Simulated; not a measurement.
Computed results, one entry a study.

```json
{"subject": "MgO(001) slab, 2 layers: from the cell to its phonons", "lattice_ang": [[2.0342, 2.0342, 0.0], [-2.0342, 2.0342, 0.0], [0.0, 0.0, 28.01]], "atoms": [["Mg", 0.0, 0.0, 0.2321], ["Mg", 0.5, 0.5, 0.3072], ["O", 0.5, 0.5, 0.2302], ["O", 0.0, 0.0, 0.309]], "method": "DFT PBEsol, scalar-relativistic, plane waves, PAW", "program": "unnamed code", "settings_of_one_run": "cutoff 420 eV, 8×8×1 k-mesh, 4×4×1 q-mesh, fixed occupations", "cost": "2 runs, 1.7 min in all on 8 threads of Arm Neoverse V2, shared host (the runs of this entry)", "notes": "Values taken over the cell’s volume include its vacuum. The program’s warnings: phonon interpolation lacks quadrupole term and symmetry narrowed by fft grid. In a sheet or slab the interpolated bending branch near Γ is rough, since the rotational sum rule isn’t imposed. The starting cell was built on a prototype and not taken from a measurement. These are harmonic frequencies at zero temperature: anharmonic shifts, linewidths and thermal expansion are left out.", "results": {"space_group_within_0p01_a": "P4/nmm", "area_per_atom": "2.07 Å²", "gap_on_the_k_mesh": "3.61 eV", "highest_optical_mode_at_the_zone_centre_no_lo_to_term": "551 cm⁻¹", "lowest_optical_zone_centre_mode": "215 cm⁻¹", "largest_born_charge_third_of_the_trace": "1.50 e", "lowest_mode_on_the_q_mesh_acoustic_modes_at_gamma_apart": "115 cm⁻¹", "highest_frequency_on_the_path_or_at_a_solved_wavevector": "681 cm⁻¹", "zero_point_energy_per_atom": "72.1 meV", "heat_capacity_at_300_k": "18.6 J/(mol atoms K)", "vibrational_entropy_at_300_k": "15.3 J/(mol atoms K)", "imaginary_modes_on_the_4x4x1_q_mesh": "none"}}
```

[Logs are printed without paths, hosts, clocks, repeated set-up lines and the standing remarks that a program may print on its own settings, such as how far it seeks lower states.]

[Hosts, paths, dates, database ids (printed as entryN), source tags and the programs' standing remarks are cut or masked in the printed files.]
